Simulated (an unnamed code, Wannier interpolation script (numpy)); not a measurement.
**2H CrFI monolayer: anomalous Hall and Nernst conductivities from Wannier functions**

Wanted: a Wannier model of 2H CrFI monolayer with spin–orbit coupling, checked against the run, and its Hall response.

Calculated with the unnamed code; PBE with U = 1.75 eV on Cr, plane waves, spinors with spin–orbit coupling; Wannier interpolation.

## Step 1: Set-up

The cell holds 3 atoms: 1 Cr, 1 F and 1 I. Its edges and angles: a = 3.019 Å, b = 3.019 Å, c = 15.990 Å, α = 90.0°, β = 90.0°, γ = 120.0°. own sheet built from covalent radii, 13 A of vacuum; start for a relaxation. Vacuum lies along c.

 

## Step 2: Coarse relaxation

The built sheet is only a guess, so atoms and in-plane cell are relaxed first, cheaply: no spin–orbit coupling and a coarse mesh. The height of the cell is held.

Contents of input.yaml:

```yaml
crystal:
  lattice:
    - [3.01938, 0.0, 0.0]
    - [-1.50969, 2.61486, 0.0]
    - [0.0, 0.0, 15.99]
  atoms:
    - { symbol: Cr, position: [0.0, 0.0, 0.52499993], spin: 3.0 }
    - { symbol: F, position: [0.33333333, 0.66666667, 0.58093659] }
    - { symbol: I, position: [0.33333333, 0.66666667, 0.39406348] }
magnetization:
  spin_polarized: true
kpoints:
  mp_grid: { grid: [7, 7, 1] }
scf:
  occupations: { method: fermi_dirac, width: 0.05 }
  max_iter: 100
hamiltonian:
  xc: pbe
  hubbard: { sites: [{ species: Cr, l: d, u_eff: 1.75 }] }
relax:
  adjacent_minimum: "off"
  f_tol: 0.05
  max_steps: 40
  cell: { fix: [c, alpha, beta] }
```

Launch:

```
$ dft run input.yaml --threads 4 --pin off --max-ram 10240MiB --backend cpu --events-out ev --progress --plain --runs-dir out
```

Numbers of over 12 decimals in the logs are rounded to 6 here.

Log:

```text
Cr: projections on atomic orbitals take those of the free atom [Ne] 3s2 3p6 3d5 4s1, of charge +0.00 (hamiltonian.pseudopotentials.projection_atoms); the dataset's partial waves leave at most 7.0e-7 of an orbital's norm unspanned inside its sphere
[...]
cell:  # Å, volume = 180.0328 Å³
    - [3.605672, 0, 0]
    - [-1.802836, 3.122604, 0]
    - [0, 0, 15.99]
  atoms:
    - { symbol: Cr, position: [-3.743765366377095e-17, -2.5532062248190832e-17, 0.521198] }
    - { symbol: F, position: [0.333333, 0.666667, 0.582629] }
    - { symbol: I, position: [0.333333, 0.666667, 0.396174] }
[key lines of the parts left out:]
SCF converged after 9 iterations
Magnetization: 4.0000 μB (21.0000 up, 17.0000 down)
Free energy (F): -11697.952075 eV
Fermi energy:    -0.426691 eV
P = ⅓ Tr σ = 0.0105 GPa (0.105 kbar)
```

Wall time 35 s (4 threads of Arm Neoverse V1, shared host); peak memory 0.55 GiB.

The steps of the relaxation:

```csv
step,energy less that of the first step (eV),largest force component (eV/Å),pressure (GPa),volume (Å³)
1,0.0000,3.1683,15.74,126.25
2,-1.3376,1.3508,7.10,139.07
3,-1.8571,0.6572,2.68,152.41
4,-1.9789,0.4062,0.19,161.94
5,-1.9917,0.3912,-0.24,163.46
6,-2.0029,0.3645,-1.39,169.11
7,-2.0239,0.2028,-0.58,165.16
8,-2.0315,0.0332,-0.17,164.48
9,-2.0313,0.0318,-0.24,165.23
10*,-2.2378,0.0198,1.46,165.23
11,-2.3044,0.0661,0.71,172.68
12,-2.3185,0.0675,0.05,178.93
13,-2.3182,0.0234,0.02,179.70
14*,-2.3317,0.0236,0.06,179.70
15,-2.3317,0.0014,0.01,180.03
16*,-2.3318,0.0014,0.01,180.03
```

Relaxation steps marked * repeat the geometry before them on a plane-wave basis chosen anew for their cell, so energy and pressure can jump there.

Forces are held to the 6 operations that the run works with; a distortion that breaks them can't arise in this run.

```csv
cell as run,before,after,change
a (Å),3.019,3.606,+19.4 %
b (Å),3.019,3.606,+19.4 %
```

The atoms that moved most (Å, along periodic axes as changes of fractional coordinates times the final cell, across vacuum about the mean position):

```csv
atom,dx,dy,dz,length
Cr1,0.000,0.000,-0.061,0.061
I3,0.000,0.000,0.034,0.034
F2,0.000,0.000,0.027,0.027
```

The relaxed structure:

```cif
data_structure
_symmetry_space_group_name_H-M 'P 1'
_symmetry_Int_Tables_number 1
_cell_length_a 3.6057
_cell_length_b 3.6057
_cell_length_c 15.9900
_cell_angle_alpha 90.000
_cell_angle_beta 90.000
_cell_angle_gamma 120.000
_cell_volume 180.03
loop_
_atom_site_label
_atom_site_type_symbol
_atom_site_fract_x
_atom_site_fract_y
_atom_site_fract_z
_atom_site_occupancy
Cr1 Cr 0.00000 0.00000 0.52120 1
F2 F 0.33333 0.66667 0.58263 1
I3 I 0.33333 0.66667 0.39617 1
```

## Step 3: Relaxation

A finer mesh and a tighter force limit carry the relaxation on; a new start also renews the basis for the changed cell.

input.yaml, the sections that differ from step 2:

```yaml
crystal:
  lattice:
    - [3.6056720188, 0.0, 0.0]
    - [-1.8028360094, 3.122603566, 0.0]
    - [0.0, 0.0, 15.99]
  atoms:
    - { symbol: Cr, position: [0.0, 0.0, 0.5211977627], spin: 3.0 }
    - { symbol: F, position: [0.3333333333, 0.6666666667, 0.5826285653] }
    - { symbol: I, position: [0.3333333333, 0.6666666667, 0.3961736719] }
kpoints:
  mp_grid: { grid: [8, 8, 1] }
relax:
  adjacent_minimum: "off"
  f_tol: 0.01
  max_steps: 60
  cell: { fix: [c, alpha, beta] }
# magnetization, scf, hamiltonian: as in step 2
```

Log:

```text
[...]
Crystal: 3 atoms, lattice volume = 180.033 Å³
Basis set: ecut = 420 eV, 3473 PW (Γ), exchange–correlation on 50×50×216 points (8 copies of the dense FFT grid, shifted against one another)
Bands: 25, of which v1, the nominal top of the filled ones, is band 19 counted from 1 (18 counted from 0)
Symmetry: 6 space group operations
[...]
--- Relaxed structure (1 steps of the walk, 1 accepted, 1 SCFs on fresh bases) ---
[...]
cell:  # Å, volume = 180.0328 Å³
    - [3.605672, 0.0, 0.0]
    - [-1.802836, 3.122604, 0.0]
    - [0.0, 0.0, 15.99]
  atoms:
    - { symbol: Cr, position: [0.0, -3.700743415524894e-17, 0.521198] }
    - { symbol: F, position: [0.333333, 0.666667, 0.582629] }
    - { symbol: I, position: [0.333333, 0.666667, 0.3961736719] }
[key lines of the parts left out:]
SCF converged after 7 iterations
Magnetization: 4.0000 μB (21.0000 up, 17.0000 down)
Free energy (F): -11697.951288 eV
Fermi energy:    -0.423382 eV
P = ⅓ Tr σ = 0.0066 GPa (0.066 kbar)
```

It took 6 s on 4 threads; peak memory 0.55 GiB; 22 s of CPU time.

Little changed from the start: no atom moved by 0.005 Å and no cell edge by 0.1 %.

The relaxations use PAW potentials, the runs below norm-conserving ones.

## Step 4: SCF on spinors

Without spin–orbit coupling the anomalous Hall conductivity of a collinear magnet vanishes, so the run uses two-component states. It also sets the energy scale for the windows of the Wannier step. With the coupling on, the direction of the moments lowers the symmetry and decides which components may be finite. A path through the zone is solved too, as a test for the model.

Starting order: parallel moments, majority spin along (0.00, 0.00, 1.00).

Contents of input.yaml:

```yaml
crystal:
  lattice:
    - [3.6056720188, 0.0, 0.0]
    - [-1.8028360094, 3.122603566, 0.0]
    - [0.0, 0.0, 15.99]
  atoms:
    - { symbol: Cr, position: [0.0, 0.0, 0.5211977627], spin: 3.0, spin_axis: [0.0, 0.0, 1.0] }
    - { symbol: F, position: [0.3333333333, 0.6666666667, 0.5826285653] }
    - { symbol: I, position: [0.3333333333, 0.6666666667, 0.3961736719] }
kpoints:
  mp_grid: { grid: [7, 7, 1] }
  band_path:
    path:
      - [0.0, 0.0, 0.0]
      - [0.5, 0.0, 0.0]
      - [0.3333333333, 0.3333333333, 0.0]
      - [0.0, 0.0, 0.0]
    npoints: 15
scf:
  occupations: { method: fermi_dirac, width: 0.05 }
  n_extra_bands: 10
  max_iter: 120
hamiltonian:
  xc: pbe
  pseudopotentials: { kind: nc_fr }
  hubbard: { sites: [{ species: Cr, l: d, u_eff: 1.75 }] }
magnetization:
  noncollinear: true
  spin_orbit: true
basis:
  ecutwfc: 1020.0
output:
  write_bands: true
  eigenvalues: true
checkpoint:
  write: ck
```

Log:

```text
Warning: basis.ecutwfc = 1020 eV is below the records' recommended 1278.935154 eV, and the density's cutoff is lower with it unless basis.ecutrho_ratio is high enough to keep the records' density cutoff: compare with a run at a higher cutoff
[...]
Crystal: 3 atoms, lattice volume = 180.033 Å³
Basis set: ecut = 1020 eV, 13391 PW (Γ)
Bands: 38, of which v1, the nominal top of the filled ones, is band 28 counted from 1 (27 counted from 0)
Symmetry: 3 space group operations + 3 with time reversal
[...]
k-points: 12 of 49 (time reversal used)
Projection manifold: j_resolved (fully-relativistic pseudo-atomic orbitals)
[...]
Starting moments: Σ|m| = 3 μB on 1 of 3 sites
[...]
SCF iter   1: F=—  HF=-3445.135953 eV  |F-HF|=—  |Δ(HF+E_count)|=         —  Δρ=5.26e-2  dr2=5.87e0  dr2_m=7.53e-1  ethr=3.10e-3  |M|=4.00e0 ∫|m|=4.08e0 μB  |m|>n=1.2e-1 m-floor=1.2e-1 τ_xc=0.0e0 mc-row=1.2e-1  β_m=1.00  ⟨swp⟩=12.8  Hψ=3079  notcnv=0  defer=9
[...]
SCF iter  22: F=-3444.401180 eV  HF=-3444.401180 eV  |F-HF|=2.30e-8  |Δ(HF+E_count)|=   1.20e-7  Δρ=2.79e-6  dr2=1.85e-8  dr2_m=4.32e-9  ethr=3.57e-10  |M|=4.02e0 ∫|m|=4.56e0 μB  |m|>n=0.0e0 m-floor=0.0e0 τ_xc=1.8e-2 mc-row=0.0e0 uncertified=4515  ⟨swp⟩=2.8  Hψ=1070  notcnv=0
at 3 of the mixer's solves, the last at iteration 13, it left a direction of its history that read negative out of its fit and stepped the other way along it
SCF 1 converged in 22 iterations: F = -3444.401180 eV  dr2 = 1.85e-8
NSCF: frozen V_eff on 46 k-points
SCF converged after 22 iterations
Magnetization: |M| = 4.0241 μB,  M = (+0.0000, +0.0000, +4.0241) μB
Absolute magnetization: 4.5566 μB (∫|m|)
  site 0: m = (-0.0000, +0.0000, +3.5466) μB, |m| = 3.5466 μB  (R = 0.95 Å)
  site 1: m = (+0.0000, -0.0000, +0.0282) μB, |m| = 0.0282 μB  (R = 0.95 Å)
  site 2: m = (+0.0000, -0.0000, -0.2096) μB, |m| = 0.2096 μB  (R = 1.19 Å)
Free energy (F): -3444.401180 eV
[...]
Internal energy: -3444.391832 eV  (E = F + TS)
E sigma→0 (E₀):  -3444.396506 eV
Entropy (-TS):   -0.009348 eV (-3.116 meV/atom)
Fermi energy:    -0.905023 eV
[...]
--- Hubbard shell moments (per corrected site; Tr N, ν in electrons; μ in μ_B) ---
  shell 0: Tr N=4.6735  μ_S=(+0.0000, -0.0000, +4.1562)  μ_L=(-0.0000, -0.0000, +0.3418)  μ=(-0.0000, -0.0000, +4.4980)  ν=0.0229 along (+0.000, -0.000, +1.000)
--- Band table (eV; the first three rows and the last of 12) ---
  k-point 0: bands = [... 24 lower, -1.5739, -1.3116, -0.9230, -0.5982, 0.0359, 0.9054, 1.7003, 2.8777, ... 6 higher]
  k-point 1: bands = [... 24 lower, -1.6134, -1.5048, -1.4323, -1.0912, -0.3528, 1.4165, 2.0403, 2.7235, ... 6 higher]
  k-point 2: bands = [... 24 lower, -2.1325, -1.8190, -1.6668, -1.3418, -0.5077, 2.1334, 2.4346, 2.6006, ... 6 higher]
  k-point 11: bands = [... 24 lower, -2.6490, -2.2505, -1.6534, -1.2931, -0.7007, 2.2224, 2.8722, 3.1678, ... 6 higher]
Occupation matrices written to <dir>
```

Wall time 94 s (4 threads); peak memory 2.9 GiB.

Reading the cycles: dr2 is the Hartree energy of the density residual (eV), the measure of convergence; HF is the Harris–Foulkes estimate of the energy, which meets the free energy F at convergence.

Read from the output:

```yaml
fermi_energy: -0.9050 eV
magnetization: 4.024 μB
```

Spin moment about the atom, smooth weight 0.5 Å wide by atom:

```csv
atom,x (μB),y (μB),z (μB),size
Cr1,0.00,0.00,3.56,3.56
F2,0.00,0.00,0.20,0.20
I3,0.00,0.00,-0.14,0.14
```

The run ends ferromagnetic, in the typed pattern.

The cutoff lies under the one recommended for these potentials, to save time; total energies need not be converged at it.

## Step 5: Topological invariants

The run restarts from the converged density, follows the filled states over planes of the zone, and reads parities where the symmetry of the state allows it.

input.yaml, the sections that differ from step 4:

```yaml
kpoints:
  mp_grid: { grid: [7, 7, 1] }
checkpoint:
  read: ck
output:
  topological_invariants: true
# crystal, scf, hamiltonian, magnetization, basis: as in step 4
```

Log:

```text
[...]
Crystal: 3 atoms, lattice volume = 180.033 Å³
Basis set: ecut = 1020 eV, 13391 PW (Γ)
Bands: 38, of which v1, the nominal top of the filled ones, is band 28 counted from 1 (27 counted from 0)
Symmetry: 3 space group operations + 3 with time reversal
[...]
k-points: 12 of 49 (time reversal used)
[...]
smallest direct gap kept (no minimum is searched for): 0.0418 eV, known to 5.1e-3 eV, at k = (0.3326, 0.3348, 0.0000) in reciprocal vectors
  plane       C
  k3 = 0      –   in a cell that reaches it, or an image of one, bands 28 and 29 are not found separated: smallest gap kept 0.0418 eV, known to 5.1e-3 eV, at k = (0.3326, 0.3348, 0.0000) in reciprocal vectors
[key lines of the parts left out:]
Converged-ψ floor refinement (derivative, response, wavefunction or occupation consumer): ⟨swp⟩=9.2  Hψ=2184  notcnv=0
SCF converged after 3 iterations
Magnetization: |M| = 4.0241 μB,  M = (-0.0000, -0.0000, +4.0241) μB
Free energy (F): -3444.401180 eV
Fermi energy:    -0.904979 eV
```

Run time: 94 s. Hardware: 4 threads; peak memory 2.9 GiB; 6 min of CPU time.

Planes of the zone:

```csv
normal,place,result
b3,centre,bands touch or are unresolved
```

The lowest 28 bands and the next ones touch, or come too close for this mesh to tell, so no index of the whole zone is read.

## Step 6: Overlaps and projections

The dense sums are done on a tight-binding model made from this coarse mesh. The frozen window covers the Fermi energy, where the model has to be best; the outer window reaches high to give the trial orbitals states to project on.

Trial orbitals: Cr 4s, Cr 3d, F 2s, F 2p, I 5s and I 5p (28 spinor functions). The windows are counted from the Fermi energy of the run before: outer to 10.6 eV above it, frozen to 3.0 eV.

input.yaml, the sections that differ from step 5:

```yaml
checkpoint:
  read: ck
  post_process_only: true
output:
  wannier:
    kmesh: [5, 5, 1]
    projections:
      - { species: Cr, l: s, shell: 4 }
      - { species: Cr, l: d, shell: 3 }
      - { species: F, l: s, shell: 2 }
      - { species: F, l: p, shell: 2 }
      - { species: I, l: s, shell: 5 }
      - { species: I, l: p, shell: 5 }
    seedname: w
    disentanglement:
      window: [-23.87, 9.67]
      frozen_window: [-23.87, 2.09]
      conv_tol: 1.0e-07
      mix: 1.0
    minimise: true
    conv_tol: 1.0e-05
    max_iter: 1500
    write_tb: true
    ahc: { kmesh: [15, 15, 1], sigma_tolerance_s_per_cm: 10.0 }
# crystal, kpoints, scf, hamiltonian, magnetization, basis: as in step 5
```

Log:

```text
[...]
davidson cushion auto → off  (block headroom 10 ≥ Hubbard manifold empty extent 5; pin scf.eigensolver.cushion to override)
Crystal: 3 atoms, lattice volume = 180.033 Å³
Basis set: ecut = 1020 eV, 13391 PW (Γ)
Bands: 38, of which v1, the nominal top of the filled ones, is band 28 counted from 1 (27 counted from 0)
Symmetry: 3 space group operations + 3 with time reversal
[...]
k-points: 12 of 49 (time reversal used)
Projection manifold: j_resolved (fully-relativistic pseudo-atomic orbitals)
[...]
SCF 1: post-processed at a frozen density
[...]
WARN: eigensolver did not converge (k=0): 3 band(s) unlocked after 20 sweeps at ethr=1.12e-12 eV (storage-precision floor; scheduled 1.00e-12 eV) (lowest unlocked band 35, counted from 0; max residual 7.41e-5 eV among the unlocked bands, 7.41e-5 eV over every band; other slots of this pass that fall short are told together in one closing line; warning suppressed until the next SCF loop or pass starts)
WARN: eigensolver did not converge in 9 slots of this pass, the one above among them; of largest residual over every band (k=4): 2 band(s) unlocked (lowest unlocked band 36, counted from 0; max residual 1.46e-3 eV among the unlocked bands, 1.46e-3 eV over every band); of lowest unlocked band (k=2): band 34
the Wannier pass solved 9 of the 25 points of its mesh, and has the states at the others by symmetry: states obtained by the crystal's operations at points that were solved too leave a residual of 2.25e-13 eV (read by the count's bands and the next), within 1.11e-5 eV
[...]
post-processed at a frozen density (a non-self-consistent diagonalisation pass)
Frozen density: held to its close (this run's Kohn–Sham map moves it by 1.028 times the closing residual that it is held to, a close tighter than 2.5e-8 e/Å³ being held as that figure; up to 4 times is held)
Magnetization: |M| = 4.0241 μB,  M = (+0.0000, -0.0000, +4.0241) μB
Absolute magnetization: 4.5566 μB (∫|m|)
  site 0: m = (+0.0000, +0.0000, +3.5466) μB, |m| = 3.5466 μB  (R = 0.95 Å)
  site 1: m = (-0.0000, +0.0000, +0.0282) μB, |m| = 0.0282 μB  (R = 0.95 Å)
  site 2: m = (+0.0000, -0.0000, -0.2096) μB, |m| = 0.2096 μB  (R = 1.19 Å)
Free energy (F): -3444.401180 eV
[...]
Internal energy: -3444.391832 eV  (E = F + TS)
E sigma→0 (E₀):  -3444.396506 eV
Entropy (-TS):   -0.009348 eV (-3.116 meV/atom)
Fermi energy:    -0.905023 eV
[...]
--- Hubbard shell moments (per corrected site; Tr N, ν in electrons; μ in μ_B) ---
[...]
--- Band table (eV; the first three rows and the last of 12) ---
  k-point 0: bands = [... 24 lower, -1.5739, -1.3116, -0.9230, -0.5982, 0.0359, 0.9054, 1.7003, 2.8777, ... 6 higher]
  k-point 1: bands = [... 24 lower, -1.6134, -1.5048, -1.4323, -1.0912, -0.3528, 1.4165, 2.0403, 2.7235, ... 6 higher]
  k-point 2: bands = [... 24 lower, -2.1325, -1.8190, -1.6668, -1.3418, -0.5077, 2.1334, 2.4346, 2.6006, ... 6 higher]
  k-point 11: bands = [... 24 lower, -2.6490, -2.2505, -1.6534, -1.2931, -0.7007, 2.2224, 2.8722, 3.1678, ... 6 higher]
Wannier search: line search 1 of at most 1500: gauge-dependent spread (as the search counts it) 14.9971200 Å², largest recent change 5.4e0 Å² and fall left 3.1e-1 Å² against conv_tol 1.0e-5 Å², 0 stops escaped
WARN: <dir> 210 periodic images of 210 elements of H(R) lie 4.88e-4 to 1.95e-3 Å beyond their element's nearest image, near the 9.77e-4 Å window within which an element is shared among its images; whether they share it moves the interpolated H(k) by 1.3e-2 eV (Frobenius norm, root mean square over the Brillouin zone); at the model's own mesh points H(k) does not change
```

It took 76 s on 4 threads; peak memory 2.1 GiB.

Read from the output:

- gauge-invariant spread: 26.29 Å²
- total spread: 30.64 Å²
- line searches of the spread: 76
- subspace iterations: 457
- mean miss of frozen states between mesh points: 0.004049 eV

w.ahc.toml

```text
mesh = [15, 15, 1]
sigma_tolerance_s_per_cm = 10.0
# the errors of sigma are of its sum over the zone: they say nothing of the Wannier model that is summed
dis_n_iter = 457
dis_converged = true
minimise_n_iter = 76
minimise_converged = true
minimise_end = "settled"
b_vectors_match_mmn = true
fermi_source = "both-meshes"

[[fermi]]
fermi_ev = -0.9068
sigma_source = "wannier-interpolation"
sigma_s_per_cm = [-0.1900, 0.1599, 284.4831]

[fermi.scan]
fermi_ev = -0.9068
bz_sum = "stratified"
sigma_s_per_cm = [-0.1900, 0.1599, 284.4831]
sigma_error_s_per_cm = [0.3342, 0.2492, 2.8449]
stratified_sigma_s_per_cm = [-0.1900, 0.1599, 284.4831]
stratified_standard_error_s_per_cm = [0.3342, 0.2492, 2.8449]
near_crossing_error_s_per_cm = 3.1398
filled_states_min_max = [19, 21]
cells_refined = 1

[fermi.scan.terms_ang2]
omega_bar = [0.0025, 0.0016, -0.1102]
d_a = [-0.0011, -0.0028, 0.1032]
d_d = [0.0000, 0.0000, -2.0970]
```

The run warns that some states missed the solver's threshold; the test on the path below shows whether that reached the model.

[end of part 1 of 3]

[Logs and program files are shortened in this print: banners, set-up blocks, solver, clock and traceback lines can be left out without a mark of their own.]

[Logs are printed without paths, hosts, clocks, repeated set-up lines and the standing remarks that a program may print on its own settings, such as how far it seeks lower states.]

[Hosts, paths, dates, database ids (printed as entryN), source tags and the programs' standing remarks are cut or masked in the printed files.]

[Where a cell is said to come from a database of computed structures, the database is the Materials Project.]

[Lattice constants of own cells that a recipe calls measured were typed without a cited source.]
